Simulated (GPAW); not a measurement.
# O K ELNES/XANES of CSO (R3m) from DFT

Aim: the near-edge shape at the O K edge of CSO (R3m), and what the core hole does to it.

Main program and level: GPAW 26.7.0; X-ray absorption from dipole matrix elements to empty bands, plane-wave PAW LDA.

## Step 1: The structure

The structure is trigonal, space group R3m (No. 160). Conventional cell: a = 6.588 Å, b = 6.588 Å, c = 6.071 Å, α = 90.00°, β = 90.00°, γ = 120.00°. Nearest to S lie 1 C at 1.56 Å. O has 1 C at 1.18 Å nearest. Nearest to C lie 1 O at 1.18 Å and 1 S at 1.56 Å. Farther neighbours and most contacts between anions are not listed.

Structure file:

```cif
data_structure
_symmetry_space_group_name_H-M 'R3m:H'
_symmetry_Int_Tables_number 160
_cell_length_a 6.5880
_cell_length_b 6.5880
_cell_length_c 6.0706
_cell_angle_alpha 90.000
_cell_angle_beta 90.000
_cell_angle_gamma 120.000
_cell_volume 228.17
loop_
_atom_site_label
_atom_site_type_symbol
_atom_site_symmetry_multiplicity
_atom_site_Wyckoff_symbol
_atom_site_fract_x
_atom_site_fract_y
_atom_site_fract_z
_atom_site_occupancy
S1 S 3 a 0.00000 0.00000 0.54100 1
O1 O 3 a 0.00000 0.00000 0.99149 1
C1 C 3 a 0.00000 0.00000 0.79770 1
```

## Step 2: The field without a hole

A plain self-consistent run shows whether there is a gap, which decides the set-up of the core-hole run.

The input, scf.py:

```python
import numpy as np
from ase import Atoms
from ase.parallel import parprint, paropen
from gpaw import GPAW, PW, FermiDirac, Mixer, MixerDif, setup_paths
from gpaw.test import gen
setup_paths.insert(0, '.')
gen('O', name='nch1s', xcname='LDA', corehole=(1, 0, 0), write_xml=True)
from gpaw.mpi import world
world.barrier()

atoms = Atoms('SOC',
    cell=[[3.29398903, 1.90178545, 2.02351958],
     [-3.29398903, 1.90178545, 2.02351958],
     [0, -3.8035709, 2.02351958]],
    scaled_positions=[[0.541004, 0.541004, 0.541004],
     [0.991493, 0.991493, 0.991493],
     [0.797703, 0.797703, 0.797703]],
    pbc=True)
atoms.calc = calc = GPAW(legacy_gpaw=True, mode=PW(500), xc='LDA', setups={1: 'nch1s'},
    kpts={'size': (6, 6, 6), 'gamma': True}, occupations=FermiDirac(0.05),
    charge=0, mixer=Mixer(0.1, 5, 50), maxiter=150,
    convergence={'density': 0.0001}, txt='scf.txt')
energy = atoms.get_potential_energy() + calc.get_reference_energy()
ef = calc.get_fermi_level()
out = dict(energy=energy, fermi=ef, forces=atoms.get_forces().tolist())
parprint(f'all-electron energy {energy:.4f} eV, Fermi level {ef:.4f} eV')
ev = np.array([[calc.get_eigenvalues(k, s) for k in range(len(calc.get_ibz_k_points()))] for s in range(calc.get_number_of_spins())])
out['homo'], out['lumo'], out['counts'] = ev[ev < ef].max(), ev[ev > ef].min(), sorted(set((ev < ef).sum((0, 2)).tolist()))
out['filled'] = (ev[:, 0] < ef).sum(1).tolist()
import json
with paropen('out.json', 'w') as f:
    json.dump(out, f)
```

On the command line:

```console
OMP_NUM_THREADS=1 mpirun -n 4 gpaw python scf.py
```

Numbers of over 12 decimals in the logs are rounded to 6 here.

The program printed:

```text
Input parameters:
  convergence: {density: 0.0001}
  kpts: {gamma: True,
         size: (6, 6, 6)}
  maxiter: 150
  mixer: {backend: pulay,
          beta: 0.1,
          method: separate,
          nmaxold: 5,
          weight: 50}
  mode: {ecut: 500.0,
         name: pw}
  occupations: {fixmagmom: False,
                name: fermi-dirac,
                width: 0.05}
  setups: {1: nch1s}

Initialize ...

[... PAW data sets ...]

Reference energy: -13871.294550  # eV

Spin-paired calculation

[... convergence settings ...]
Symmetries present (total): 2
  [... symmetry matrices ...]

216 k-points: 6 x 6 x 6 Monkhorst-Pack grid + [1/12,1/12,1/12]
68 k-points in the irreducible part of the Brillouin zone
       k-points in crystal coordinates                weights
   0:     0.00000000    0.00000000    0.00000000          1/216
   1:     0.00000000    0.00000000    0.16666667          2/216
   2:     0.00000000    0.00000000    0.33333333          2/216
   3:     0.00000000    0.00000000    0.50000000          1/216
   4:     0.16666667   -0.16666667    0.00000000          2/216
   5:     0.16666667   -0.16666667    0.16666667          4/216
   6:     0.16666667   -0.16666667    0.33333333          4/216
   7:     0.16666667   -0.16666667    0.50000000          2/216
   8:     0.16666667    0.00000000   -0.33333333          4/216
   9:     0.16666667    0.00000000   -0.16666667          4/216
          ...
  67:     0.50000000    0.50000000    0.50000000          1/216

Wave functions: Plane wave expansion
  Cutoff energy: 500.000 eV
  Number of coefficients (min, max): 1909, 1948
  Pulay-stress correction: 0.000000 eV/Ang^3 (de/decut=0.000000)
  Using FFTW library
  Wavefunction extrapolation:
    Improved wavefunction reuse through dual PAW basis

Occupation numbers: Fermi-Dirac:
  width: 0.0500  # eV

Eigensolver
   Davidson(niter=2)

Densities:
  Coarse grid: 24*24*24 grid
  Fine grid: 48*48*48 grid
  Total Charge: 0.000000

Density mixing:
  Method: separate
  Backend: pulay
  Linear mixing parameter: 0.1
  old densities: 5
  Width of damping distribution: 1.1
  Damping of long wavelength oscillations: 50

[... Hamiltonian set-up ...]
Number of atoms: 3
Number of atomic orbitals: 12
Number of bands in calculation: 12
Number of valence electrons: 16
Bands to converge: occupied

... initialized

Initializing position-dependent things.

Density initialized from atomic densities
Creating initial wave functions:
  12 bands from LCAO basis set

       O

       C

       S

Atomic positions and initial magnetic moments

Positions:
   0 S     -0.000000    0.000000    3.284197    ( 0.0000,  0.0000,  0.0000)
   1 O      0.000000    0.000000    6.018916    ( 0.0000,  0.0000,  0.0000)
   2 C     -0.000000   -0.000000    4.842503    ( 0.0000,  0.0000,  0.0000)

Unit cell:
           periodic     x           y           z      points  spacing
  1. axis:    yes    3.293989    1.901785    2.023520    24     0.1732
  2. axis:    yes   -3.293989    1.901785    2.023520    24     0.1732
  3. axis:    yes    0.000000   -3.803571    2.023520    24     0.1732

  Lengths:   4.308339   4.308339   4.308339
  Angles:   99.735955  99.735955  99.735955

Effective grid spacing dv^(1/3) = 0.1765

iter:   1   -22.274823
iter:   2   -21.807033   -1.32  -0.97
iter:   3   -21.354867   -1.65  -1.06
iter:   4   -21.263860   -2.38  -1.26
iter:   5   -21.254139   -1.88  -1.46
iter:   6   -21.230710   -2.81  -1.75
iter:   7   -21.227584   -3.43  -2.22
iter:   8   -21.227304c  -4.39  -2.66
iter:   9   -21.227275c  -5.07  -2.90
iter:  10   -21.227268c  -5.84  -3.07
iter:  11   -21.227252c  -5.99  -3.16
iter:  12   -21.227254c  -6.44  -3.30
iter:  13   -21.227257c  -6.54  -3.43
iter:  14   -21.227256c  -6.91  -3.63
iter:  15   -21.227255c  -6.68  -3.82
iter:  16   -21.227255c  -7.87c -4.18c

Converged after 16 iterations.

Dipole moment: (0.000000, -0.000000, 3.664090) |e|*Ang

Energy contributions relative to reference atoms: (reference = -13871.294550)

Kinetic:        +19.224104
Potential:      -22.047388
External:        +0.000000
XC:             -18.483183
Entropy (-ST):   -0.000000
Local:           +0.079213
SIC:             +0.000000
--------------------------
Free energy:    -21.227255
Extrapolated:   -21.227255

Showing only first 2 kpts
 Kpt  Band  Eigenvalues  Occupancy
  0     6     -2.54532    2.00000
  0     7     -2.54532    2.00000
  0     8      2.46330    0.00000
  0     9      2.46330    0.00000

  1     6     -2.62810    2.00000
  1     7     -2.51048    2.00000
  1     8      2.49646    0.00000
  1     9      2.53076    0.00000

Fermi level: -0.76880

Gap: 4.791 eV
Transition (v -> c):
  (s=0, k=3, n=7, [0.00, 0.00, 0.50]) -> (s=0, k=9, n=8, [0.17, 0.00, -0.17])
Direct/indirect transitions are different
Direct gap: 4.935 eV
Transition at: (s=0, k=9, n=7, [0.17, 0.00, -0.17])

Forces in eV/Ang:
  0 S     0.00000    0.00000    0.10010
  1 O     0.00000   -0.00000   -1.10958
  2 C     0.00000   -0.00000    1.00770
Scalar-relativistic atomic LDA calculation for O (Oxygen, Z=8)
Core hole in 1s state (1s occupation: 2.0)
300 radial gridpoints.
|------------------------------------------------|
|------------------------------------------------|
[... the atom generator's iteration count ...]

Energy contributions:
-------------------------
Kinetic:      +74.266897
XC:            -7.772280
Potential:   -141.018865
-------------------------
Total:        -74.524248

state      eigenvalue         ekin         rmax
-----------------------------------------------
1s^2.0 :   -18.772897    28.821965        0.130
2s^2.0 :    -0.872866     3.204810        0.874
2p^4.0 :    -0.337925     2.553337        0.813
-----------------------------------------------
(units: Bohr and Hartree)

Generating PAW setup
Kinetic energy of the core from tauc = 57.689706
Cutoffs:
rc(s)=1.300
rc(p)=1.130
rc(d)=1.170
rc(vbar)=1.300
rc(comp)=1.260
rc(nct)=1.300

Kinetic energy of the core states: 57.643930
Charge: 0.0
Core electrons: 2.0
Valence electrons: 6.0
Pseudo-core charge: 0.000776
Shape function alpha=6.299
Pseudo-electron charge 5.666261
state    eigenvalue         norm
--------------------------------
2s(2) :    -0.872866     1.079797
*s    :     0.127134
2p(4) :    -0.337925     0.876472
*p    :     0.662075
*d    :     0.000000
--------------------------------

Diagonalizing with gridspacing h=0.050

state   all-electron     PAW
-------------------------------
2s:      -0.872866    -0.873954
2p:      -0.337925    -0.341740
*d:                    0.050276
*f:                    0.077289
-------------------------------
all-electron energy -13892.5218 eV, Fermi level -0.7688 eV
```

The job ended after 8.6 s (4 MPI ranks of Arm Neoverse V2, shared host; peak memory 0.18 GiB).

The mesh shows a gap of 4.79 eV, so the hole is first treated in a charged cell, without the excited electron.

## Step 3: Spectrum without a core hole, O atom 2

Without a hole the spectrum is the empty density of states of the right symmetry on the absorber, weighted by matrix elements. It needs only the small cell and serves as the baseline. The data set with a hole of occupation 0 only carries the core orbital.

The absorber has 1 C at 1.18 Å (terminal, site symmetry 3m).

The input, xas.py:

```python
import numpy as np
from ase import Atoms
from ase.parallel import parprint, paropen
from gpaw import GPAW, PW, FermiDirac, Mixer, MixerDif, setup_paths
from gpaw.test import gen
setup_paths.insert(0, '.')
gen('O', name='nch1s', xcname='LDA', corehole=(1, 0, 0), write_xml=True)
from gpaw.mpi import world
world.barrier()

atoms = Atoms('SOC',
    cell=[[3.29398903, 1.90178545, 2.02351958],
     [-3.29398903, 1.90178545, 2.02351958],
     [0, -3.8035709, 2.02351958]],
    scaled_positions=[[0.541004, 0.541004, 0.541004],
     [0.991493, 0.991493, 0.991493],
     [0.797703, 0.797703, 0.797703]],
    pbc=True)
atoms.calc = calc = GPAW(legacy_gpaw=True, mode=PW(500), xc='LDA', setups={1: 'nch1s'},
    kpts={'size': (6, 6, 6), 'gamma': True}, occupations=FermiDirac(0.02),
    charge=0, mixer=Mixer(0.1, 5, 50), maxiter=150,
    convergence={'density': 0.0001}, txt='scf.txt')
energy = atoms.get_potential_energy() + calc.get_reference_energy()
ef = calc.get_fermi_level()
out = dict(energy=energy, fermi=ef, forces=atoms.get_forces().tolist())
parprint(f'all-electron energy {energy:.4f} eV, Fermi level {ef:.4f} eV')
ev = np.array([[calc.get_eigenvalues(k, s) for k in range(len(calc.get_ibz_k_points()))] for s in range(calc.get_number_of_spins())])
out['homo'], out['lumo'], out['counts'] = ev[ev < ef].max(), ev[ev > ef].min(), sorted(set((ev < ef).sum((0, 2)).tolist()))
out['filled'] = (ev[:, 0] < ef).sum(1).tolist()

from ase.units import Ha
from gpaw.xas import dipole_matrix_elements
nb = int(calc.get_number_of_electrons() / 2) + 48
top, nb = nb, nb + 8 + nb // 12
nscf = calc.fixed_density(kpts={'size': (5, 5, 5), 'gamma': True}, nbands=nb,
    convergence={'bands': top, 'eigenstates': 1e-5}, maxiter=60, txt='nscf.txt')
cell = atoms.cell.array
ops = [cell.T @ U.T @ np.linalg.inv(cell.T) for U in nscf.wfs.kd.symmetry.op_scc]
filled = [8]  # bands filled in the ground state, by spin
E = np.arange(-25, 34, 0.1)
fwhm = np.interp(E, [4, 25], [0.9, 3.5])
Y, X, zero, highest = 0, 0, 1e9, 1e9
for spin in range(nscf.get_number_of_spins()):
    wfs = nscf.wfs
    A = dipole_matrix_elements(wfs.setups[1])
    eps = np.zeros((wfs.kd.nibzkpts, nb))
    d = np.zeros((3, A.shape[1], wfs.kd.nibzkpts, nb), complex)
    for kpt in wfs.kpt_u:
        if kpt.s == spin and 1 in kpt.P_ani:
            eps[kpt.k] = kpt.eps_n * Ha
            d[:, :, kpt.k] = (kpt.weight * wfs.nspins / 2) ** 0.5 * np.inner(A, kpt.P_ani[1])
    world.sum(eps)
    world.sum(d)
    T = np.einsum('amkn,bmkn->abkn', d, d.conj()).real
    T = sum(np.einsum('ai,ijkn,bj->abkn', R, T, R) for R in ops) / len(ops)
    empty = np.ones_like(eps, bool) & (np.arange(nb) >= filled[spin])
    zero, highest = min(zero, eps[empty].min()), min(highest, eps[:, top - 1].min())
    lines = [(eps, T, empty)] if spin == 0 else lines + [(eps, T, empty)]
for eps, T, empty in lines:
    f = np.einsum('aakn->akn', T).reshape(3, -1)
    x = eps.ravel() - zero
    w = np.interp(x, E, fwhm) / 2.35482
    g = np.exp(-0.5 * ((E[:, None] - x) / w) ** 2) / (w * (2 * np.pi) ** 0.5)
    Y = Y + (f * empty.ravel()) @ g.T
    X = X + (f * ~empty.ravel()) @ g.T
out.update(E=E.round(2).tolist(), xas=Y.tolist(), xes=X.tolist(), zero=zero, valid=highest - zero, nk=len(eps), nb=nb)
for i in range(0, len(E), 10):
    parprint(f'{E[i]:7.2f}', *(f'{v:10.3e}' for v in Y[:, i]))
import json
with paropen('out.json', 'w') as f:
    json.dump(out, f)
```

On the command line:

```console
OMP_NUM_THREADS=1 mpirun -n 4 gpaw python xas.py
```

The program printed:

```text
Input parameters:
  convergence: {density: 0.0001}
  kpts: {gamma: True,
         size: (6, 6, 6)}
  maxiter: 150
  mixer: {backend: pulay,
          beta: 0.1,
          method: separate,
          nmaxold: 5,
          weight: 50}
  mode: {ecut: 500.0,
         name: pw}
  occupations: {fixmagmom: False,
                name: fermi-dirac,
                width: 0.02}
  setups: {1: nch1s}

Initialize ...

[...]
*p    :     0.662075
*d    :     0.000000
--------------------------------

Diagonalizing with gridspacing h=0.050

state   all-electron     PAW
-------------------------------
2s:      -0.872866    -0.873954
2p:      -0.337925    -0.341740
*d:                    0.050276
*f:                    0.077289
-------------------------------
all-electron energy -13892.5218 eV, Fermi level -0.7688 eV
[...]
32.00  4.915e-05  4.915e-05  7.137e-05
  33.00  4.426e-05  4.426e-05  5.903e-05
[key lines of the parts left out:]
Converged after 16 iterations.
Dipole moment: (-0.000000, -0.000000, 3.664090) |e|*Ang
Free energy:    -21.227255
Fermi level: -0.76880
```

Wall time 22 s (4 MPI ranks); peak memory 0.24 GiB; 88 s of CPU time.

The O K spectrum, O atom 2, no core hole (energy from the lowest empty level; intensity scaled to a mean of 1 over the first 20 eV; polarised curves are means over the symmetry-equivalent atoms):

```csv
E (eV),isotropic,ε ⊥ c,ε ∥ c
-2.0,0.00,0.00,0.00
-1.4,0.00,0.00,0.00
-0.8,0.18,0.26,0.00
-0.2,3.03,4.53,0.03
0.4,6.65,9.94,0.07
1.0,2.38,3.53,0.09
1.6,0.33,0.33,0.31
2.2,0.46,0.16,1.04
2.8,0.58,0.12,1.51
3.4,0.80,0.41,1.60
4.0,0.61,0.52,0.79
4.6,0.64,0.71,0.51
5.2,0.85,0.91,0.71
5.8,0.62,0.50,0.86
6.4,0.42,0.25,0.75
7.0,0.42,0.33,0.58
7.6,0.60,0.53,0.74
8.2,0.70,0.60,0.90
8.8,0.71,0.59,0.94
9.4,0.71,0.57,0.98
10.0,0.73,0.61,0.97
10.6,0.78,0.72,0.91
11.2,0.90,0.87,0.97
11.8,1.06,1.00,1.20
12.4,1.15,1.01,1.41
13.0,1.08,0.90,1.44
13.6,0.99,0.80,1.35
14.2,0.97,0.79,1.35
14.8,1.00,0.78,1.42
15.4,0.98,0.74,1.44
16.0,0.90,0.66,1.38
16.6,0.82,0.57,1.31
17.2,0.77,0.51,1.28
17.8,0.77,0.51,1.29
18.4,0.80,0.55,1.31
19.0,0.83,0.60,1.29
19.6,0.83,0.63,1.24
20.2,0.83,0.64,1.21
20.8,0.83,0.65,1.18
21.4,0.82,0.65,1.17
22.0,0.82,0.66,1.14
22.6,0.82,0.68,1.09
23.2,0.80,0.69,1.03
23.8,0.78,0.68,0.98
24.4,0.76,0.67,0.94
25.0,0.75,0.66,0.94
25.6,0.77,0.67,0.97
26.2,0.81,0.70,1.03
26.8,0.87,0.74,1.13
27.4,0.93,0.78,1.23
28.0,0.97,0.80,1.31
28.6,0.98,0.80,1.35
29.2,0.96,0.77,1.33
29.8,0.91,0.73,1.25
30.4,0.83,0.68,1.14
31.0,0.75,0.63,1.00
31.6,0.67,0.58,0.87
```

Main maxima below 24 eV (height): 0.3 eV (6.66), 3.5 eV (0.82), 5.1 eV (0.85) and 12.4 eV (1.15). A K edge sees empty p states on the absorber.

The same matrix elements for filled bands give the O K emission of O atom 2 (ground-state approximation; energy from the lowest empty level, largest value 1):

```csv
E (eV),emission
-24.00,0.00
-23.25,0.00
-22.50,0.00
-21.75,0.00
-21.00,0.00
-20.25,0.00
-19.50,0.00
-18.75,0.00
-18.00,0.00
-17.25,0.00
-16.50,0.00
-15.75,0.00
-15.00,0.00
-14.25,0.00
-13.50,0.00
-12.75,0.00
-12.00,0.01
-11.25,0.30
-10.50,0.21
-9.75,0.38
-9.00,0.94
-8.25,0.10
-7.50,0.00
-6.75,0.00
-6.00,0.03
-5.25,0.36
-4.50,0.17
-3.75,0.00
-3.00,0.00
-2.25,0.00
-1.50,0.00
-0.75,0.00
0.00,0.00
0.75,0.00
1.50,0.00
2.25,0.00
3.00,0.00
```

Emission maxima: -11.0 eV (0.39), -9.2 eV (1.00) and -5.0 eV (0.41).

## Step 4: Supercell without a hole, the energy reference

The photon energy needs a difference of total energies, so the cell and mesh of the coming hole run are first run without a hole.

Changes to scf.py since step 2:

```diff
@@ -10,12 +10,21 @@
 
-atoms = Atoms('SOC',
-    cell=[[3.29398903, 1.90178545, 2.02351958],
-     [-3.29398903, 1.90178545, 2.02351958],
-     [0, -3.8035709, 2.02351958]],
-    scaled_positions=[[0.541004, 0.541004, 0.541004],
-     [0.991493, 0.991493, 0.991493],
-     [0.797703, 0.797703, 0.797703]],
+atoms = Atoms('S4O4C4',
+    cell=[[-3.29398903, 5.70535635, 0],
+     [3.29398903, 5.70535635, 0],
+     [3.29398903, -1.90178545, -8.09407831]],
+    scaled_positions=[[0.729498, 0.135251, 0.594247],
+     [0.229498, 0.385251, 0.844247],
+     [0.729498, 0.635251, 0.094247],
+     [0.229498, 0.885251, 0.344247],
+     [0.5042535, 0.24787325, 0.25638025],
+     [0.0042535, 0.49787325, 0.50638025],
+     [0.5042535, 0.74787325, 0.75638025],
+     [0.0042535, 0.99787325, 0.00638025],
+     [0.6011485, 0.19942575, 0.40172275],
+     [0.1011485, 0.44942575, 0.65172275],
+     [0.6011485, 0.69942575, 0.90172275],
+     [0.1011485, 0.94942575, 0.15172275]],
     pbc=True)
-atoms.calc = calc = GPAW(legacy_gpaw=True, mode=PW(500), xc='LDA', setups={1: 'nch1s'},
-    kpts={'size': (6, 6, 6), 'gamma': True}, occupations=FermiDirac(0.05),
+atoms.calc = calc = GPAW(legacy_gpaw=True, mode=PW(500), xc='LDA', setups={4: 'nch1s'},
+    kpts={'size': (3, 3, 3), 'gamma': True}, occupations=FermiDirac(0.02),
     charge=0, mixer=Mixer(0.1, 5, 50), maxiter=150,
```

On the command line:

```console
OMP_NUM_THREADS=1 mpirun -n 4 gpaw python scf.py
```

The program printed:

```text
Input parameters:
  convergence: {density: 0.0001}
  kpts: {gamma: True,
         size: (3, 3, 3)}
  maxiter: 150
  mixer: {backend: pulay,
          beta: 0.1,
          method: separate,
          nmaxold: 5,
          weight: 50}
  mode: {ecut: 500.0,
         name: pw}
  occupations: {fixmagmom: False,
                name: fermi-dirac,
                width: 0.02}
  setups: {4: nch1s}

Initialize ...

[...]
warnings.warn('Using symmetrized grid: ({},{},{}).\n'.format(*N_c))
<dir> UserWarning: Using symmetrized grid: (48,48,48).

  warnings.warn('Using symmetrized grid: ({},{},{}).\n'.format(*N_c))
<dir> UserWarning: Initial realspace grid (35,35,48) inconsistent with symmetries.
  warnings.warn(
<dir> UserWarning: Using symmetrized grid: (48,48,48).

  warnings.warn('Using symmetrized grid: ({},{},{}).\n'.format(*N_c))
all-electron energy -55570.0824 eV, Fermi level -0.7808 eV
[key lines of the parts left out:]
Converged after 18 iterations.
Dipole moment: (7.553406, -1.114855, 6.586325) |e|*Ang
Free energy:    -84.904158
Fermi level: -0.78084
```

Wall time 41 s (4 MPI ranks); peak memory 0.28 GiB; 2.7 min of CPU time.

Reference energy: -55570.082 eV with the cores included.

(Continued in part 2 of 2.)

[Banner, clock and machine lines of the logs are left out without a mark of their own.]

[Logs are printed without paths, hosts, clocks, repeated set-up lines and the standing remarks that a program may print on its own settings, such as how far it seeks lower states.]

[Hosts, paths, dates, database ids (printed as entryN), source tags and the programs' standing remarks are cut or masked in the printed files.]

[Lists of maxima count a maximum above −3 eV only where it reaches 4 % of the highest in the window and stands out from its surroundings by 2 % of it (1.5 % where it reaches 55 %); shoulders and weaker maxima are passed over, and of the rest the first, up to two pre-edge ones and the few strongest are named.]
